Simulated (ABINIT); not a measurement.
## SiTe2 (Fm-3m): phonons by linear response

How does SiTe2 (Fm-3m) vibrate, and is this structure a minimum?

Method: DFT LDA, scalar-relativistic, plane waves, HGH norm-conserving pseudopotentials, in ABINIT 10.8.3.

The structure was built from a prototype and need not be the compound's stable phase.

## (1) The starting structure

The structure is cubic, space group Fm-3m (No. 225). Conventional cell: a = 6.208 Å, b = 6.208 Å, c = 6.208 Å, α = 90.00°, β = 90.00°, γ = 90.00°. Si has 8 Te at 2.69 Å nearest. Nearest to Te lie 4 Si at 2.69 Å and 6 Te at 3.10 Å. Farther neighbours and most contacts between anions are not listed.

## (2) A probe with smearing

A first run with smearing and empty bands tells whether the crystal has a gap, which decides between fixed occupations and smearing later on.

The input, probe.abi:

```
# ground state
tolvrs 1.0d-08
prtden 1
prtwf 1
prtpot 1

# basis, mesh and filling
ecut 20.0
ixc 7
ngkpt 6 6 6
nshiftk 1
shiftk 0.0 0.0 0.0
istwfk *1
occopt 7
tsmear 0.005
nband 14
nstep 100
diemac 9.0
prtebands 0
prtgsr 0
useylm 1

# cell and atoms
acell 8.295847526 8.295847526 8.295847526
rprim 
    0.0 0.7071067812 0.7071067812
    0.7071067812 0.0 0.7071067812
    0.7071067812 0.7071067812 0.0
ntypat 2
znucl 14 52
natom 3
typat 1 2 2
xred 
    0.0 0.0 0.0
    0.25 0.25 0.25
    0.75 0.75 0.75
pp_dirpath "./pseudo"
pseudos "Si.hgh, Te.hgh"
```

The run is started by

```console
$ OMP_NUM_THREADS=1 mpirun -n 2 abinit probe.abi > probe.log
```

Numbers of over 12 decimals in the logs are rounded to 6 here.

probe.abo, the main output file:

```text
[banners, grids, parts of the stress and lines that vanish by symmetry left out]
- input  file    -> probe.abi
- output file    -> probe.abo
- root for input  files -> probei
[...]
Symmetries : space group Fm -3 m (#225); Bravais cF (face-center cubic)
[...]
mpw =        1759          nfft =       46656          nkpt =          16
[...]
== DATASET  1 ==================================================================
[...]
cutoff_energies: {ecut:  20.0, pawecutdg:  -1.0, }
[...]
Exchange-correlation functional for the present dataset will be:
  LDA: Perdew-Wang 92 LSD fit to Ceperley-Alder data - ixc=7
[...]
ETOT  1  -20.331055342220    -2.033E+01 2.531E-02 7.806E+01
 ETOT  2  -20.356086693877    -2.503E-02 3.051E-03 6.938E+00
 ETOT  3  -20.357771114865    -1.684E-03 1.033E-03 3.272E-01
 ETOT  4  -20.357826742715    -5.563E-05 1.246E-03 5.915E-03
 ETOT  5  -20.357827377007    -6.343E-07 3.842E-04 1.783E-05
 ETOT  6  -20.357827379718    -2.711E-09 3.092E-04 1.359E-07
 ETOT  7  -20.357827379750    -3.142E-11 6.461E-05 2.265E-10
 At SCF step    7       vres2   =  2.26E-10 < tolvrs=  1.00E-08 =>converged.
[...]
sigma(1 1)= -9.89183585E-04  sigma(3 2)=  0.00000000E+00
  sigma(2 2)= -9.89183585E-04  sigma(3 1)=  0.00000000E+00
  sigma(3 3)= -9.89183585E-04  sigma(2 1)=  0.00000000E+00
[...]
convergence: {deltae: -3.142E-11, res2:  2.265E-10, residm:  6.461E-05, diffor: null, }
etotal    :  -2.03578274E+01
[...]
sigma(1 1)= -9.89183585E-04  sigma(3 2)=  0.00000000E+00
  sigma(2 2)= -9.89183585E-04  sigma(3 1)=  0.00000000E+00
  sigma(3 3)= -9.89183585E-04  sigma(2 1)=  0.00000000E+00
[...]
- sigma(1 1)= -2.91027858E+01  sigma(3 2)=  0.00000000E+00
- sigma(2 2)= -2.91027858E+01  sigma(3 1)=  0.00000000E+00
- sigma(3 3)= -2.91027858E+01  sigma(2 1)=  0.00000000E+00
[...]
fcart     -0.0000000000E+00 -0.0000000000E+00 -0.0000000000E+00
           strten     -9.8918358521E-04 -9.8918358521E-04 -9.8918358521E-04
================================================================================

[key lines of the parts left out:]
pressure_GPa:   2.9103E+01
```

Run time: 7 s. Hardware: 2 MPI ranks of AMD EPYC 7B13 (Zen 3), shared host; 13 s of CPU time.

Numbers from this step:

```
volume per atom   : 19.94 Å³
pressure          : 29.10 GPa
gap on the k-mesh : 0 eV
```

No gap opens on this mesh, so smearing is kept; the printed pressure holds the stress of the finite basis too.

## (3) Rough relaxation

The typed start is rough, so a first relaxation with smearing and loose thresholds takes it towards rest cheaply.

The input, prerelax.abi:

```
# relaxation
ionmov 2
optcell 2
dilatmx 1.15
chkdilatmx 0
ntime 40
tolmxf 3.0d-04
tolvrs 1.0d-10
prtwf 0
prtden 0
chksymtnons 0

# basis, mesh and filling
ecut 21.0
ecutsm 3.0
ixc 7
ngkpt 4 4 4
nshiftk 1
shiftk 0.0 0.0 0.0
istwfk *1
occopt 7
tsmear 0.005
nband 14
nstep 100
diemac 1000000.0
prtebands 0
prtgsr 0
useylm 1

# cell and atoms
acell 8.295847526 8.295847526 8.295847526
rprim 
    0.0 0.7071067812 0.7071067812
    0.7071067812 0.0 0.7071067812
    0.7071067812 0.7071067812 0.0
ntypat 2
znucl 14 52
natom 3
typat 1 2 2
xred 
    0.0 0.0 0.0
    0.25 0.25 0.25
    0.75 0.75 0.75
pp_dirpath "./pseudo"
pseudos "Si.hgh, Te.hgh"
```

The run is started by

```console
$ OMP_NUM_THREADS=1 mpirun -n 2 abinit prerelax.abi > prerelax.log
```

prerelax.abo, the main output file:

```text
[banners, grids, parts of the stress and lines that vanish by symmetry left out]
- input  file    -> prerelax.abi
- output file    -> prerelax.abo
- root for input  files -> prerelaxi
[...]
Symmetries : space group Fm -3 m (#225); Bravais cF (face-center cubic)
[...]
mpw =        2840          nfft =       64000          nkpt =           8
[...]
== DATASET  1 ==================================================================
[...]
cutoff_energies: {ecut:  21.0, pawecutdg:  -1.0, }
[...]
Exchange-correlation functional for the present dataset will be:
  LDA: Perdew-Wang 92 LSD fit to Ceperley-Alder data - ixc=7
[...]
ETOT  1  -20.327774406597    -2.033E+01 2.581E-02 1.258E+02
 ETOT  2  -20.358693325768    -3.092E-02 1.720E-02 7.007E+00
 ETOT  3  -20.359954566359    -1.261E-03 1.016E-03 4.322E-01
 ETOT  4  -20.360000145535    -4.558E-05 1.528E-04 1.450E-02
[...]
ETOT  7  -20.408111448549     2.345E-13 1.638E-10 4.218E-12
 At SCF step    7       vres2   =  4.22E-12 < tolvrs=  1.00E-10 =>converged.
[...]
sigma(1 1)= -1.77563852E-06  sigma(3 2)=  0.00000000E+00
  sigma(2 2)= -1.77563852E-06  sigma(3 1)=  0.00000000E+00
  sigma(3 3)= -1.77563852E-06  sigma(2 1)=  0.00000000E+00
[...]
convergence: {deltae:  2.345E-13, res2:  4.218E-12, residm:  1.638E-10, diffor: null, }
etotal    :  -2.04081114E+01
[...]
At Broyd/MD step   5, gradients are converged :
[...]
sigma(1 1)= -1.77563852E-06  sigma(3 2)=  0.00000000E+00
  sigma(2 2)= -1.77563852E-06  sigma(3 1)=  0.00000000E+00
  sigma(3 3)= -1.77563852E-06  sigma(2 1)=  0.00000000E+00
[...]
- sigma(1 1)= -5.22410889E-02  sigma(3 2)=  0.00000000E+00
- sigma(2 2)= -5.22410889E-02  sigma(3 1)=  0.00000000E+00
- sigma(3 3)= -5.22410889E-02  sigma(2 1)=  0.00000000E+00
[...]
fcart     -0.0000000000E+00 -0.0000000000E+00 -0.0000000000E+00
           strten     -1.7756385207E-06 -1.7756385207E-06 -1.7756385207E-06
================================================================================

[key lines of the parts left out:]
pressure_GPa:   5.2241E-02
Total energy (etotal) [Ha]= -2.04081114485486E+01
```

Elapsed: 18 s, on 2 MPI ranks.

Step by step:

| step | energy less that of the first step (eV) | largest force (eV/Å) | volume (Å³) |
| --- | --- | --- | --- |
| 1 | 0.0000 | 0.0000 | 59.82 |
| 2 | -0.7181 | 0.0000 | 65.11 |
| 3 | -1.2643 | 0.0000 | 74.72 |
| 4 | -1.3068 | 0.0000 | 78.05 |
| 5 | -1.3091 | 0.0000 | 79.00 |

| conventional cell, symmetrised | before | after | change |
| --- | --- | --- | --- |
| a (Å) | 6.208 | 6.811 | +9.7 % |
| b (Å) | 6.208 | 6.811 | +9.7 % |
| c (Å) | 6.208 | 6.811 | +9.7 % |
| volume (Å³/atom) | 19.94 | 26.33 | +32.1 % |

Final coordinates:

```xyz
3
Lattice="0.0000 3.4056 3.4056 3.4056 0.0000 3.4056 3.4056 3.4056 0.0000" Properties=species:S:1:pos:R:3 pbc="T T T"
Si    0.0000    0.0000    0.0000
Te    1.7028    1.7028    1.7028
Te    5.1085    5.1085    5.1085
```

This step gave:

| Item | Value |
| --- | --- |
| volume per atom | 26.33 Å³ |
| pressure | 0.05224 GPa |

The volume changes by +32.1 % in this run and stands +32.1 % from the first cell.

## (4) Rough relaxation

The cell changed much, so the rough relaxation is repeated on a basis made for the new cell.

prerelax.abi, as its differences from that of step 3:

```diff
@@ -30,3 +30,3 @@
 # cell and atoms
-acell 8.295847526 8.295847526 8.295847526
+acell 9.101491363 9.101491363 9.101491363
 rprim
```

prerelax.abo, the main output file:

```text
[banners, grids, parts of the stress and lines that vanish by symmetry left out]
- input  file    -> prerelax.abi
- output file    -> prerelax.abo
- root for input  files -> prerelaxi
[...]
Symmetries : space group Fm -3 m (#225); Bravais cF (face-center cubic)
[...]
mpw =        3750          nfft =       91125          nkpt =           8
[...]
== DATASET  1 ==================================================================
[...]
cutoff_energies: {ecut:  21.0, pawecutdg:  -1.0, }
[...]
Exchange-correlation functional for the present dataset will be:
  LDA: Perdew-Wang 92 LSD fit to Ceperley-Alder data - ixc=7
[...]
ETOT  1  -20.390191419195    -2.039E+01 1.363E-02 6.641E+01
 ETOT  2  -20.407577240806    -1.739E-02 1.488E-03 4.051E+00
 ETOT  3  -20.408061492457    -4.843E-04 3.439E-04 5.988E-01
 ETOT  4  -20.408108316604    -4.682E-05 6.499E-05 5.395E-02
 ETOT  5  -20.408111426840    -3.110E-06 1.754E-05 1.339E-04
 ETOT  6  -20.408111439840    -1.300E-08 5.574E-06 1.332E-06
 ETOT  7  -20.408111439993    -1.533E-10 1.738E-06 6.637E-09
 ETOT  8  -20.408111439994    -9.166E-13 5.282E-07 1.039E-10
 ETOT  9  -20.408111439994     3.126E-13 1.687E-07 3.324E-13
 At SCF step    9       vres2   =  3.32E-13 < tolvrs=  1.00E-10 =>converged.
[...]
sigma(1 1)= -1.77554031E-06  sigma(3 2)=  0.00000000E+00
  sigma(2 2)= -1.77554031E-06  sigma(3 1)=  0.00000000E+00
  sigma(3 3)= -1.77554031E-06  sigma(2 1)=  0.00000000E+00
[...]
convergence: {deltae:  3.126E-13, res2:  3.324E-13, residm:  1.687E-07, diffor: null, }
etotal    :  -2.04081114E+01
[...]
At Broyd/MD step   1, gradients are converged :
[...]
sigma(1 1)= -1.77554031E-06  sigma(3 2)=  0.00000000E+00
  sigma(2 2)= -1.77554031E-06  sigma(3 1)=  0.00000000E+00
  sigma(3 3)= -1.77554031E-06  sigma(2 1)=  0.00000000E+00
[...]
- sigma(1 1)= -5.22381995E-02  sigma(3 2)=  0.00000000E+00
- sigma(2 2)= -5.22381995E-02  sigma(3 1)=  0.00000000E+00
- sigma(3 3)= -5.22381995E-02  sigma(2 1)=  0.00000000E+00
[...]
fcart     -0.0000000000E+00 -0.0000000000E+00 -0.0000000000E+00
           strten     -1.7755403133E-06 -1.7755403133E-06 -1.7755403133E-06
================================================================================

[key lines of the parts left out:]
pressure_GPa:   5.2238E-02
Total energy (etotal) [Ha]= -2.04081114399937E+01
```

Elapsed: 6.5 s, on 2 MPI ranks.

Little changed from the start: no atom moved by 0.005 Å and no cell edge by 0.1 %.

The volume changes by +0.0 % in this run and stands +32.1 % from the first cell.

## (5) Relaxing the cell and atoms

The harmonic expansion needs vanishing forces, and a free crystal bears no stress, so cell and atoms are brought to rest. Stress is more sensitive to the basis than forces are: the last 3 Ha under the cutoff are smoothed with ecutsm, and the cutoff is raised above that of the later runs.

relax.abi, as its differences from prerelax.abi of step 4:

```diff
@@ -3,7 +3,6 @@
 optcell 2
-dilatmx 1.15
-chkdilatmx 0
+dilatmx 1.08
 ntime 40
-tolmxf 3.0d-04
-tolvrs 1.0d-10
+tolmxf 1.0d-05
+tolvrs 1.0d-14
 prtwf 0
@@ -13,6 +12,6 @@
 # basis, mesh and filling
-ecut 21.0
+ecut 26.0
 ecutsm 3.0
 ixc 7
-ngkpt 4 4 4
+ngkpt 6 6 6
 nshiftk 1
@@ -20,4 +19,4 @@
 istwfk *1
-occopt 7
-tsmear 0.005
+occopt 6
+tsmear 0.01
 nband 14
```

The run is started by

```console
$ OMP_NUM_THREADS=1 mpirun -n 2 abinit relax.abi > relax.log
```

relax.abo, the main output file:

```text
[banners, grids, parts of the stress and lines that vanish by symmetry left out]
- input  file    -> relax.abi
- output file    -> relax.abo
- root for input  files -> relaxi
[...]
Symmetries : space group Fm -3 m (#225); Bravais cF (face-center cubic)
[...]
mpw =        4279          nfft =      110592          nkpt =          16
[...]
== DATASET  1 ==================================================================
[...]
cutoff_energies: {ecut:  26.0, pawecutdg:  -1.0, }
[...]
Exchange-correlation functional for the present dataset will be:
  LDA: Perdew-Wang 92 LSD fit to Ceperley-Alder data - ixc=7
[...]
ETOT  1  -20.387546794518    -2.039E+01 2.534E-02 7.489E+01
 ETOT  2  -20.407736890474    -2.019E-02 4.731E-03 5.052E+00
 ETOT  3  -20.408233381514    -4.965E-04 6.058E-04 8.110E-01
 ETOT  4  -20.408289901431    -5.652E-05 1.753E-04 6.737E-02
 ETOT  5  -20.408293019128    -3.118E-06 1.325E-04 1.936E-04
[...]
At SCF step   10       vres2   =  8.23E-16 < tolvrs=  1.00E-14 =>converged.
[...]
sigma(1 1)= -1.98898485E-06  sigma(3 2)=  0.00000000E+00
  sigma(2 2)= -1.98898485E-06  sigma(3 1)=  0.00000000E+00
  sigma(3 3)= -1.98898485E-06  sigma(2 1)=  0.00000000E+00
[...]
convergence: {deltae: -2.487E-14, res2:  8.229E-16, residm:  2.182E-06, diffor: null, }
etotal    :  -2.04082930E+01
[...]
ETOT  1  -20.408293194222    -2.041E+01 5.829E-07 1.293E-04
[...]
At SCF step    7       vres2   =  1.36E-15 < tolvrs=  1.00E-14 =>converged.
[...]
sigma(1 1)= -1.64971500E-06  sigma(3 2)=  0.00000000E+00
  sigma(2 2)= -1.64971500E-06  sigma(3 1)=  0.00000000E+00
  sigma(3 3)= -1.64971500E-06  sigma(2 1)=  0.00000000E+00
[...]
convergence: {deltae: -5.329E-14, res2:  1.360E-15, residm:  6.760E-08, diffor: null, }
etotal    :  -2.04082932E+01
[...]
ETOT  1  -20.408293359418    -2.041E+01 1.344E-08 3.063E-03
[...]
ETOT  7  -20.408293587464     4.228E-13 6.304E-12 3.696E-14
 ETOT  8  -20.408293587464    -3.055E-13 8.024E-13 2.082E-16
 At SCF step    8       vres2   =  2.08E-16 < tolvrs=  1.00E-14 =>converged.
[...]
sigma(1 1)= -2.63813048E-09  sigma(3 2)=  0.00000000E+00
  sigma(2 2)= -2.63813049E-09  sigma(3 1)=  0.00000000E+00
  sigma(3 3)= -2.63813048E-09  sigma(2 1)=  0.00000000E+00
[...]
convergence: {deltae: -3.055E-13, res2:  2.082E-16, residm:  8.024E-13, diffor: null, }
etotal    :  -2.04082936E+01
[...]
At Broyd/MD step   3, gradients are converged :
[...]
sigma(1 1)= -2.63813048E-09  sigma(3 2)=  0.00000000E+00
  sigma(2 2)= -2.63813049E-09  sigma(3 1)=  0.00000000E+00
  sigma(3 3)= -2.63813048E-09  sigma(2 1)=  0.00000000E+00
[...]
- sigma(1 1)= -7.76164786E-05  sigma(3 2)=  0.00000000E+00
- sigma(2 2)= -7.76164786E-05  sigma(3 1)=  0.00000000E+00
- sigma(3 3)= -7.76164785E-05  sigma(2 1)=  0.00000000E+00
[...]
fcart     -0.0000000000E+00 -0.0000000000E+00 -0.0000000000E+00
           strten     -2.6381304849E-09 -2.6381304858E-09 -2.6381304840E-09
================================================================================

[key lines of the parts left out:]
pressure_GPa:   7.7616E-05
Total energy (etotal) [Ha]= -2.04082935874639E+01
```

Elapsed: 38 s, on 2 MPI ranks; 75 s of CPU time.

Little changed from the start: no atom moved by 0.005 Å and no cell edge by 0.1 %.

Read from the output:

| Property | Result |
| --- | --- |
| volume per atom | 26.36 Å³ |
| pressure | 7.76e-5 GPa |

The volume changes by +0.1 % in this run and stands +32.2 % from the first cell.

## (6) Ground state

First-order wavefunctions inherit every error of the ground state, hence the very tight tolvrs. Smearing stays on, as the first look found no gap above 0.3 eV.

The input, gs.abi:

```
# ground state
tolvrs 1.0d-16
prtden 1
prtwf 1
prtpot 1

# basis, mesh and filling
ecut 20.0
ixc 7
ngkpt 6 6 6
nshiftk 1
shiftk 0.0 0.0 0.0
istwfk *1
occopt 6
tsmear 0.01
nband 14
nstep 100
diemac 1000000.0
prtebands 0
prtgsr 0
useylm 1

# cell and atoms
acell 9.104677979 9.104677979 9.104677979
rprim 
    0.0 0.7071067812 0.7071067812
    0.7071067812 0.0 0.7071067812
    0.7071067812 0.7071067812 0.0
ntypat 2
znucl 14 52
natom 3
typat 1 2 2
xred 
    0.0 0.0 0.0
    0.25 0.25 0.25
    0.75 0.75 0.75
pp_dirpath "./pseudo"
pseudos "Si.hgh, Te.hgh"
```

The run is started by

```console
$ OMP_NUM_THREADS=1 mpirun -n 2 abinit gs.abi > gs.log
```

gs.abo, the main output file:

```text
[banners, grids, parts of the stress and lines that vanish by symmetry left out]
- input  file    -> gs.abi
- output file    -> gs.abo
- root for input  files -> gsi
[...]
Symmetries : space group Fm -3 m (#225); Bravais cF (face-center cubic)
[...]
mpw =        2301          nfft =       64000          nkpt =          16
[...]
== DATASET  1 ==================================================================
[...]
cutoff_energies: {ecut:  20.0, pawecutdg:  -1.0, }
[...]
Exchange-correlation functional for the present dataset will be:
  LDA: Perdew-Wang 92 LSD fit to Ceperley-Alder data - ixc=7
[...]
ETOT  1  -20.390071025698    -2.039E+01 2.523E-02 4.288E+01
 ETOT  2  -20.407255308143    -1.718E-02 3.197E-03 2.681E+00
 ETOT  3  -20.407696266418    -4.410E-04 3.280E-04 4.598E-01
 ETOT  4  -20.407750724426    -5.446E-05 7.934E-05 3.963E-02
 ETOT  5  -20.407753906645    -3.182E-06 6.185E-05 9.988E-05
[...]
ETOT 10  -20.407753917802     7.851E-13 5.643E-07 3.970E-16
 ETOT 11  -20.407753917802    -6.288E-13 4.720E-07 4.445E-18
 At SCF step   11       vres2   =  4.45E-18 < tolvrs=  1.00E-16 =>converged.
[...]
sigma(1 1)=  5.34442179E-06  sigma(3 2)=  0.00000000E+00
  sigma(2 2)=  5.34442179E-06  sigma(3 1)=  0.00000000E+00
  sigma(3 3)=  5.34442179E-06  sigma(2 1)=  0.00000000E+00
[...]
convergence: {deltae: -6.288E-13, res2:  4.445E-18, residm:  4.720E-07, diffor: null, }
etotal    :  -2.04077539E+01
[...]
sigma(1 1)=  5.34442179E-06  sigma(3 2)=  0.00000000E+00
  sigma(2 2)=  5.34442179E-06  sigma(3 1)=  0.00000000E+00
  sigma(3 3)=  5.34442179E-06  sigma(2 1)=  0.00000000E+00
[...]
- sigma(1 1)=  1.57238318E-01  sigma(3 2)=  0.00000000E+00
- sigma(2 2)=  1.57238318E-01  sigma(3 1)=  0.00000000E+00
- sigma(3 3)=  1.57238318E-01  sigma(2 1)=  0.00000000E+00
[...]
fcart     -0.0000000000E+00 -0.0000000000E+00 -0.0000000000E+00
           strten      5.3444217864E-06  5.3444217864E-06  5.3444217864E-06
================================================================================

[key lines of the parts left out:]
pressure_GPa:  -1.5724E-01
```

Run time: 9.2 s. Hardware: 2 MPI ranks; 18 s of CPU time.

This step gave:

```yaml
pressure: -0.1572 GPa
```

The cell stands at -0.16 GPa: the relaxation ran with a smoothed and higher cutoff, and the difference is a stress of the finite basis.

(Continued in part 2 of 3.)

[Host names and launcher messages were left out of these logs when they were recorded.]

[Logs are printed without paths, hosts, clocks, repeated set-up lines and the standing remarks that a program may print on its own settings, such as how far it seeks lower states.]

[Hosts, paths, dates, database ids (printed as entryN), source tags and the programs' standing remarks are cut or masked in the printed files.]
